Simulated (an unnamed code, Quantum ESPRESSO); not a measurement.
# alpha-In2Te3 ferroelectric layer, 1 layer: simulated STM images, part 4 of 5

What would a tunnelling microscope show on alpha-In2Te3 ferroelectric layer, 1 layer at either bias?

Quantum ESPRESSO 7.5; plane-wave DFT, PBE, GBRV ultrasoft pseudopotentials; geometry and cross-check by the unnamed code with PAW datasets.

So far. Step 2 (Relaxation with the unnamed code): The relaxation lowers the energy by 28 meV an atom. Step 4 (Electrostatic potential): The vacuum slopes by 61 meV/Å, alike on both sides: the field of the images of an uncorrected polar slab, so these levels are no clean work functions.

### 9. States from 0 to 2.2 eV

Contents of ildos3.in:

```
&inputpp
  prefix = 'nscf'
  outdir = './out'
  filplot = 'ildos3.dat'
  plot_num = 10
  emin = -0.0151
  emax = 2.1849
/
```

Launch:

```console
OMP_NUM_THREADS=1 mpirun -n 4 pp.x -in ildos3.in > ildos3.out
```

This step gave:

```
corrugation, 0 to 2.2 eV, current set at 2.5 Å                                   : 0.6742 Å
corrugation, 0 to 2.2 eV, current set at 3.5 Å                                   : 0.3472 Å
decay constant κ of the states from 0 to 2.2 eV (the density falls as exp(−2κz)) : 1.081 Å⁻¹
```

Window 0 to 2.2 eV. The planar mean of the window's density by height over the top atom:

```
height over the top atom (Å)  planar mean of the window's density (e/Å³)
                        1.50                                     0.00650
                        1.70                                     0.00430
                        1.90                                     0.00281
                        2.10                                     0.00182
                        2.30                                     0.00118
                        2.50                                      7.6e-4
                        2.70                                      4.9e-4
                        2.90                                      3.2e-4
                        3.10                                      2.1e-4
                        3.30                                      1.3e-4
                        3.50                                      8.7e-5
                        3.70                                      5.7e-5
                        3.90                                      3.7e-5
                        4.10                                      2.4e-5
                        4.30                                      1.6e-5
                        4.50                                      1.0e-5
                        4.70                                      6.8e-6
                        4.90                                      4.5e-6
```

Tip height over the top atom over a1 and a2. Window 0 to 2.2 eV about the Fermi level; constant current, set by the mean density at 2.5 Å.

Ten even steps from '0' (2.11 Å) to '9' (2.79 Å), each cell a mean:
```
999998876554322223456678899999
999888766543222234456778899999
998877665432222234566788899999
888776554322112334566778889999
877665443211112334566778888888
766554322111112334556677777777
655443211000112334455666777666
544322111000112233445556666555
333221111111112233344445554444
222221111111122223333333333333
222222222222222222222222222222
223333333333322221111111111222
334444444444332211100000111223
455555555554433211000000112334
566666666655433211000001123445
677777776665443210000012334556
788888877665443211001123455667
888888887765443211111234566778
999999887765443211122345677888
999999887765433212233456778899
999999887665432222334567788999
999998877654332223345677889999
```
Columns: a1 from 0 to 0.975; rows upwards: a2 from 0 to 0.975.

### 10. The same in the unnamed code

A second code with its own PAW datasets, on the same atoms.

Level of this step: plane-wave DFT, PBE, unnamed-code PAW (unnamed code).

Contents of input.yaml:

```yaml
crystal:
  lattice:
    - [4.4, 0.0, 0.0]
    - [-2.2, 3.8105117767, 0.0]
    - [0.0, 0.0, 23.3523847121]
  atoms:
    - { symbol: Te, position: [0.0, 0.0, 0.345584891] }
    - { symbol: In, position: [0.3333333333, 0.6666666667, 0.4038718886] }
    - { symbol: Te, position: [0.3333333333, 0.6666666667, 0.52210029] }
    - { symbol: In, position: [0.6666666667, 0.3333333333, 0.5988933457] }
    - { symbol: Te, position: [0.0, 0.0, 0.6618134095] }
kpoints:
  mp_grid: { grid: [18, 18, 1] }
hamiltonian:
  xc: pbe
scf:
  occupations: { method: fermi_dirac, width: 0.05 }
  convergence: { dr2_threshold: 1.0e-08 }
output:
  band_densities:
    - { e_range: [-1.0, 0.0] }
    - { e_range: [0.0, 1.0] }
    - { e_range: [-0.3, 0.0] }
    - { e_range: [0.0, 2.2] }
  write_potential: true
  write_density: true
  volumetric_format: npy
```

Launch:

```console
dft run input.yaml --threads 4 --pin off --max-ram 8192MiB --backend cpu --events-out ev --progress --plain --runs-dir out
```

Numbers of over 12 decimals in the logs are rounded to 6 here.

The program printed:

```text
[...]
Crystal: 5 atoms, lattice volume = 391.532 Å³
Basis set: ecut = 420 eV, 7729 PW (Γ)
Bands: 45, of which v1, the nominal top of the filled ones, is band 37 counted from 1 (36 counted from 0)
Symmetry: 6 space group operations
[...]
k-points: 37 of 324 (time reversal used)
[...]
SCF iter   1: F=—  HF=-32136.937462 eV  |F-HF|=—  |Δ(HF+E_count)|=         —  Δρ=1.38e-3  dr2=1.55e-1  ethr=1.77e-3  ⟨swp⟩=8.0  Hψ=7296  notcnv=0  defer=24
[...]
SCF iter  10: F=-32136.917369 eV  HF=-32136.917369 eV  |F-HF|=3.97e-10  |Δ(HF+E_count)|=   1.24e-8  Δρ=4.39e-7  dr2=1.70e-9  ethr=1.35e-11  ⟨swp⟩=12.9  Hψ=5366  notcnv=0
SCF 1 converged in 10 iterations: F = -32136.917369 eV  dr2 = 1.70e-9
[...]
NSCF: frozen V_eff on 5 k-points
WARN: The output density's exchange-correlation potential varies sharply where the density is thin. Do not read a vacuum level from v_tot or v_xc, or from such a field of the output density. On a cell that repeats whose density bears no net charge and no dipole along the vacuum's axis use v_es (v_loc + v_h of the components); under efield.dipole_correction with no amplitude use v_es + v_field, which holds any externa [...]
SCF converged after 10 iterations
Free energy (F): -32136.917369 eV
[...]
Internal energy: -32136.917317 eV  (E = F + TS)
E sigma→0 (E₀):  -32136.917343 eV
Entropy (-TS):   -0.000052 eV (-0.010 meV/atom)
Fermi energy:    0.722549 eV
[...]
--- Band table (eV; the first three rows and the last of 37) ---
  k-point 0: bands = [... 33 lower, -0.0280, -0.0280, 0.1881, 0.1881, 0.9754, 1.6935, 3.2938, 3.9126, ... 4 higher]
  k-point 1: bands = [... 33 lower, -0.2690, -0.1407, 0.1082, 0.2501, 1.1531, 1.8654, 3.4453, 3.7744, ... 4 higher]
  k-point 2: bands = [... 33 lower, -0.5838, -0.3473, -0.1356, 0.3143, 1.4695, 2.1644, 3.5038, 3.8008, ... 4 higher]
  k-point 36: bands = [... 33 lower, -1.8796, -1.6008, -1.2449, -0.0689, 1.8814, 2.0321, 3.6026, 4.4062, ... 4 higher]
--- Band densities, each state counted as filled ---
  window                                       electrons  max residual (eV)  cut levels
  e_range: [-1, 0]                              2.314815             1.3e-5           0
  e_range: [0, 1]                               1.493827             4.8e-4           0
  e_range: [-0.3, 0]                            0.000000                  -           0
  e_range: [0, 2.2]                             4.240741             5.0e-4           0
```

The job ended after 20 s (4 threads; peak memory 1.1 GiB).

This step gave:

```
free energy                                                                      : -32136.9174 eV
Fermi energy                                                                     : 0.7225 eV
gap by band count                                                                : 0.6421 eV
corrugation, -1 to 0 eV, current set at 2.5 Å                                    : 1.136 Å
corrugation, -1 to 0 eV, current set at 3.5 Å                                    : 0.6349 Å
decay constant κ of the states from -1 to 0 eV (the density falls as exp(−2κz))  : 1.348 Å⁻¹
apparent barrier height (κ/0.512)², -1 to 0 eV                                   : 6.926 eV
corrugation, 0 to 1 eV, current set at 2.5 Å                                     : 0.8301 Å
corrugation, 0 to 1 eV, current set at 3.5 Å                                     : 0.4573 Å
decay constant κ of the states from 0 to 1 eV (the density falls as exp(−2κz))   : 1.124 Å⁻¹
apparent barrier height (κ/0.512)², 0 to 1 eV                                    : 4.812 eV
corrugation, 0 to 2.2 eV, current set at 2.5 Å                                   : 0.6702 Å
corrugation, 0 to 2.2 eV, current set at 3.5 Å                                   : 0.3543 Å
decay constant κ of the states from 0 to 2.2 eV (the density falls as exp(−2κz)) : 1.071 Å⁻¹
```

Tip height over the top atom over a1 and a2. Window -1 to 0 eV about the Fermi level; constant current, set by the mean density at 2.5 Å.

Ten even steps from '_' (1.76 Å) to '@' (2.88 Å), each cell a mean:
```
@@@@@@@@@@%%%%####**++==----::::--==++++**####%%%%@@@@@@@@@@
@@@@@@@@%%%%####**++====--::::::--==++****##%%%%@@@@@@@@@@@@
@@@@@@%%%%####**++====--::::::----==++**####%%%%@@@@@@@@@@@@
%%%%%%%%####**++==--::::....::--==++++**####%%%%%%@@@@@@@@@@
%%%%####****++==--::........::--==++++**######%%%%%%%%%%%%%%
####****++++==--::..______..::--==++++****######%%%%%%%%%%##
****++++==--::::..________..::--====++++****################
++++====--::....__________..::----==++++++******************
==----::::......______......::::--======++++++++++++++++++==
----::::::::............::::::::------====================--
::::::::::::--------::::::::::::::::----------------------::
------================--------::::::::::::::::::::::::::::::
======++++++++++++++======----::::::................::::----
++++++**************++++====----::....________....::----====
****##############****++++====--::..________....::--====++**
######%%%%%%########****++====--::..______..::----==++****##
%%%%%%%%%%%%%%%%######**++++==--::........::--==++++**######
%%@@@@@@@@%%%%%%%%####**++++==--::....::::--==++****####%%%%
@@@@@@@@@@@@%%%%%%####**++====--::::::::--==++****##%%%%%%@@
@@@@@@@@@@@@@@%%%%####**++==--::::::----==++**####%%%%@@@@@@
@@@@@@@@@@@@%%%%%%##**++++==--::::----==++**####%%%%@@@@@@@@
@@@@@@@@@@@@%%%%####**++==----::::--==++****##%%%%@@@@@@@@@@
```
Columns: a1 from 0 to 0.967; rows upwards: a2 from 0 to 0.967.

Tip height over the top atom over a1 and a2. Window -1 to 0 eV about the Fermi level; constant current, set by the mean density at 3.5 Å.

Ten even steps from '_' (3.15 Å) to '@' (3.78 Å), each cell a mean:
```
@@@@@@@@%%%%####**++==----::::::::--====++**##%%%%@@@@@@@@@@
@@@@@@%%%%####**++==----::....::::--==++****##%%%%@@@@@@@@@@
@@@@%%%%####**++==----::......::::--==++**####%%%%@@@@@@@@@@
%%%%####****++==--::::........::--====++**####%%%%%%%%%%%%%%
######**++++==--::....____....::--====++****####%%%%%%%%%%%%
******++==----::..__________..::----==++******##############
++++====--::::..____________..::----==++++++****************
====----::....____________....::::--====++++++++++++++++++++
----::::....______________....::::------==================--
::::::........................::::::::--------------------::
::::::::::::::::::::::::::::::::::::::::::::::::::::::::::::
::::::------------------::::::::..........................::
------================----::::::......____________....::::::
====++++++++++++++++====----::::....____________....::::----
++++**************++++====----::..____________....::----==++
**##############****++++==----::..__________..::::--==++++**
####%%%%%%%%######****++====--::..________..::--====++****##
%%%%%%%%%%%%%%%%####**++====--::..........::--==++++**####%%
@@@@@@@@@@%%%%%%####**++==----::......::::--==++****##%%%%%%
@@@@@@@@@@@@%%%%##****++==--::::....::::--==++**####%%%%@@@@
@@@@@@@@@@@@%%%%##**++++==--::::::::::--==++**####%%%%@@@@@@
@@@@@@@@@@%%%%####**++==--::::::::::--==++****##%%%%@@@@@@@@
```
Columns: a1 from 0 to 0.967; rows upwards: a2 from 0 to 0.967.

### 11. SCF with pw.x, with ecutwfc = 20, ecutrho = 100 and conv_thr = 0.0001

How much does a setting matter? One run is repeated with a change.

Level of this step: plane-wave DFT, PBE, GBRV ultrasoft pseudopotentials (Quantum ESPRESSO 7.5).

Contents of scf.w0.in:

```
&control
  prefix = 'scf.w0'
  outdir = './out'
  pseudo_dir = './pseudo'
  calculation = 'scf'
  tprnfor = .true.
/
&system
  ibrav = 0
  nat = 5
  ntyp = 2
  ecutwfc = 20
  ecutrho = 100
  occupations = 'smearing'
  smearing = 'gaussian'
  degauss = 0.01
/
&electrons
  conv_thr = 0.0001
  mixing_beta = 0.4
  electron_maxstep = 120
  mixing_mode = 'local-TF'
/
ATOMIC_SPECIES
  Te  127.6000  te_pbe_v1.uspp.F.UPF
  In  114.8180  in_pbe_v1.4.uspp.F.UPF
CELL_PARAMETERS angstrom
  4.40000000002798 0.00000000000000 0.00000000000000
  -2.20000000001399 3.81051177667577 0.00000000000000
  0.00000000000000 0.00000000000000 23.35238471210000
ATOMIC_POSITIONS crystal
  Te  -0.000000000000 -0.000000000000 0.345584891041
  In  0.333333333333 0.666666666667 0.403871888599
  Te  0.333333333333 0.666666666667 0.522100289988
  In  0.666666666667 0.333333333333 0.598893345658
  Te  -0.000000000000 -0.000000000000 0.661813409514
K_POINTS automatic
  6 6 1 0 0 0
```

Launch:

```console
OMP_NUM_THREADS=1 mpirun -n 4 pw.x -nk 2 -in scf.w0.in > scf.w0.out
```

The program printed:

```text
[banner, memory and clock lines left out]
Program PWSCF v.7.5 starts
[citation notice left out]

[...]
Message from routine setup:
[...]
bravais-lattice index     =            0
     lattice parameter (alat)  =       8.3148  a.u.
     unit-cell volume          =    2642.1886 (a.u.)^3
     number of atoms/cell      =            5
     number of atomic types    =            2
     number of electrons       =        44.00
     number of Kohn-Sham states=           26
     kinetic-energy cutoff     =      20.0000  Ry
     charge density cutoff     =     100.0000  Ry
     scf convergence threshold =      1.0E-04
     mixing beta               =       0.4000
     number of iterations used =            8  local-TF  mixing
     Exchange-correlation=  SLA  PW   PBX  PBC
                           (   1   4   3   4   0   0   0)

[...]
PseudoPot. # 1 for Te read from file:
     ./pseudo/te_pbe_v1.uspp.F.UPF
     Pseudo is Ultrasoft + core correction, Zval =  6.0
     Generated by new atomic code, or converted to UPF format
     Using radial grid of  891 points,  5 beta functions with:
                l(1) =   0
                l(2) =   0
                l(3) =   1
                l(4) =   1
                l(5) =   2
     Q(r) pseudized with  6 coefficients,  rinner =    1.800   1.800   1.800
                                                       1.800   1.800

     PseudoPot. # 2 for In read from file:
     ./pseudo/in_pbe_v1.4.uspp.F.UPF
     Pseudo is Ultrasoft + core correction, Zval = 13.0
     Generated by new atomic code, or converted to UPF format
     Using radial grid of  889 points,  6 beta functions with:
                l(1) =   0
                l(2) =   0
                l(3) =   1
                l(4) =   1
                l(5) =   2
                l(6) =   2
     Q(r) pseudized with  6 coefficients,  rinner =    1.400   1.400   1.400
                                                       1.400   1.400

     atomic species   valence    mass     pseudopotential
     Te                6.00   127.60000     Te( 1.00)
     In               13.00   114.81800     In( 1.00)

      6 Sym. Ops. (no inversion) found

[...]
number of k points=     7  Gaussian smearing, width (Ry)=  0.0100
[...]
Dense  grid:    44487 G-vectors     FFT dimensions: (  27,  27, 144)

     Smooth grid:    31871 G-vectors     FFT dimensions: (  24,  24, 125)

     Check: negative core charge=   -0.000001

     Initial potential from superposition of free atoms

     starting charge      40.9993, renormalised to      44.0000

     negative rho (up, down):  1.709E-03 0.000E+00
     Starting wfcs are   30 randomized atomic wfcs

     Self-consistent Calculation

     iteration #  1     ecut=    20.00 Ry     beta= 0.40
     Davidson diagonalization with overlap
     ethr =  1.00E-02,  avg # of iterations =  3.0

     negative rho (up, down):  2.847E-04 0.000E+00

     total energy              =    -345.38325052 Ry
     estimated scf accuracy    <       4.23123330 Ry

     iteration #  2     ecut=    20.00 Ry     beta= 0.40
[...]
negative rho (up, down):  3.323E-05 0.000E+00

[...]
total energy              =    -344.52730796 Ry
     estimated scf accuracy    <       1.86049708 Ry

     iteration #  3     ecut=    20.00 Ry     beta= 0.40
[...]
negative rho (up, down):  1.237E-06 0.000E+00

[...]
total energy              =    -344.83665932 Ry
     estimated scf accuracy    <       0.14604206 Ry

     iteration #  4     ecut=    20.00 Ry     beta= 0.40
[...]
negative rho (up, down):  2.972E-06 0.000E+00

[...]
total energy              =    -344.84929942 Ry
     estimated scf accuracy    <       0.03131032 Ry

     iteration #  5     ecut=    20.00 Ry     beta= 0.40
[...]
negative rho (up, down):  2.245E-06 0.000E+00

[...]
total energy              =    -344.85277148 Ry
     estimated scf accuracy    <       0.00735704 Ry

     iteration #  6     ecut=    20.00 Ry     beta= 0.40
[...]
negative rho (up, down):  1.277E-05 0.000E+00

[...]
total energy              =    -344.85336972 Ry
     estimated scf accuracy    <       0.00225653 Ry

     iteration #  7     ecut=    20.00 Ry     beta= 0.40
[...]
negative rho (up, down):  1.608E-05 0.000E+00

[...]
total energy              =    -344.85346757 Ry
     estimated scf accuracy    <       0.00091109 Ry

     iteration #  8     ecut=    20.00 Ry     beta= 0.40
[...]
negative rho (up, down):  2.539E-05 0.000E+00

[...]
total energy              =    -344.85338463 Ry
     estimated scf accuracy    <       0.00063301 Ry

     iteration #  9     ecut=    20.00 Ry     beta= 0.40
[...]
negative rho (up, down):  6.688E-05 0.000E+00

[...]
total energy              =    -344.85345742 Ry
     estimated scf accuracy    <       0.00019401 Ry

     iteration # 10     ecut=    20.00 Ry     beta= 0.40
[...]
negative rho (up, down):  9.838E-05 0.000E+00

[...]
total energy              =    -344.85348435 Ry
     estimated scf accuracy    <       0.00010554 Ry

     iteration # 11     ecut=    20.00 Ry     beta= 0.40
[...]
negative rho (up, down):  6.903E-04 0.000E+00

[...]
End of self-consistent calculation

          k = 0.0000 0.0000 0.0000 (  3945 PWs)   bands (ev):

   -15.4391 -15.4391 -15.3610 -15.3539 -15.3539 -14.8867 -14.8867 -14.8160
   -14.8160 -14.7574 -12.0783 -11.5871 -10.6723  -5.7136  -3.8676  -1.5992
    -1.5992  -1.4943  -0.8154  -0.8154  -0.5927  -0.5927   0.1644   0.8702
     2.4850   3.0969

          k = 0.0000 0.1925 0.0000 (  3944 PWs)   bands (ev):

   -15.4188 -15.4180 -15.3861 -15.3431 -15.3054 -14.8990 -14.8829 -14.8085
   -14.7983 -14.7738 -11.8898 -11.4160 -10.5532  -5.6939  -4.1446  -2.7042
    -2.1638  -1.9075  -1.5152  -1.3632  -1.1563  -0.4488   0.8570   1.4763
     2.5364   3.1699

[...]
the Fermi energy is    -0.1172 ev

!    total energy              =    -344.85350231 Ry
     estimated scf accuracy    <       0.00005205 Ry
     smearing contrib. (-TS)   =      -0.00000468 Ry
     internal energy E=F+TS    =    -344.85349763 Ry

     The total energy is F=E-TS. E is the sum of the following terms:
     one-electron contribution =   -1220.00882939 Ry
     hartree contribution      =     626.09005016 Ry
     xc contribution           =    -118.20776841 Ry
     ewald contribution        =     367.27305001 Ry

     convergence has been achieved in  11 iterations

     negative rho (up, down):  6.903E-04 0.000E+00

     Forces acting on atoms (cartesian axes, Ry/au):

     atom    1 type  1   force =     0.00000000    0.00000000    0.00084578
     atom    2 type  2   force =     0.00000000   -0.00000000   -0.00116362
     atom    3 type  1   force =     0.00000000    0.00000000    0.00100120
     atom    4 type  2   force =     0.00000000   -0.00000000   -0.00056901
     atom    5 type  1   force =     0.00000000   -0.00000000   -0.00011435

     Total force =     0.001846     Total SCF correction =     0.014146
     SCF correction compared to forces is large: reduce conv_thr to get better values

[...]
```

The changed values were drawn from a wide range, not chosen for quality; the comparison shows what they did here together.

Beside the run it was changed from:

```csv
quantity,this run,unchanged run,difference
free energy (eV),-4691.971,-4715.013,23
SCF iterations,11,16,
```

The free energy moves by +4.6e+03 meV an atom.

(Part 4 of 5 ends here.)

[Logs are printed without paths, hosts, clocks, repeated set-up lines and the standing remarks that a program may print on its own settings, such as how far it seeks lower states.]

[Hosts, paths, dates, database ids (printed as entryN), source tags and the programs' standing remarks are cut or masked in the printed files.]

[Maps of the electrostatic potential energy from the unnamed code leave out the sawtooth potential of an applied field or a dipole correction, so their vacuum need not be flat; planar profiles and work functions include it.]
